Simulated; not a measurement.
Computed results, one entry a study.

```
! title: MgSiS3 (model cell, started as cubic perovskite with Si in the octahedra): from the cell to its phonons
! method: DFT LDA, scalar-relativistic, plane waves, PAW; PAW set soft_1
! program: unnamed code
! settings of one run: cutoff 420 eV, 8×8×8 k-mesh, 4×4×4 q-mesh, Methfessel-Paxton occupations, smearing width 0.2 eV, PAW set soft 1
! cost: 4 runs, 9.9 min in all on 4 threads of Arm Neoverse V1, shared host (the runs of this entry)
! notes: The structure was built from a prototype and need not be the compound’s stable phase. The program’s warnings: eigensolver not converged and vibrations at or below zero. With no gap, or one that is small against the smearing, the frequencies hang on the k mesh and the smearing, most of all near Kohn anomalies. The PAW files were made for PBE and serve the other functionals too. A phonon run warned that its eigensolver left some bands unconverged in a pass. The starting cell was built on a prototype and not taken from a measurement, so the phase need not exist. These are harmonic frequencies at zero temperature: [rest of the remark cut]
! space group after relaxation (within 0.01 Å): Pm-3m
! volume per atom: 17.8 Å³
! electronic character: no gap on this mesh
! highest optical mode at the zone centre (no LO-TO term): 409 cm⁻¹
! lowest optical zone-centre mode: -230 cm⁻¹
! lowest mode on the q mesh (acoustic modes at Γ apart): -264 cm⁻¹
! highest frequency on the path or at a solved wavevector: 432 cm⁻¹
! imaginary modes on the 4×4×4 q mesh: yes
CELL_PARAMETERS angstrom
4.46852 0.00000 0.00000
0.00000 4.46852 0.00000
0.00000 0.00000 4.46852
ATOMIC_POSITIONS crystal
Mg 0.00000 0.00000 0.00000
Si 0.50000 0.50000 0.50000
S 0.50000 0.50000 0.00000
S 0.50000 0.00000 0.50000
S 0.00000 0.50000 0.50000
```

[Logs are printed without paths, hosts, clocks, repeated set-up lines and the standing remarks that a program may print on its own settings, such as how far it seeks lower states.]

[Hosts, paths, dates, database ids (printed as entryN), source tags and the programs' standing remarks are cut or masked in the printed files.]
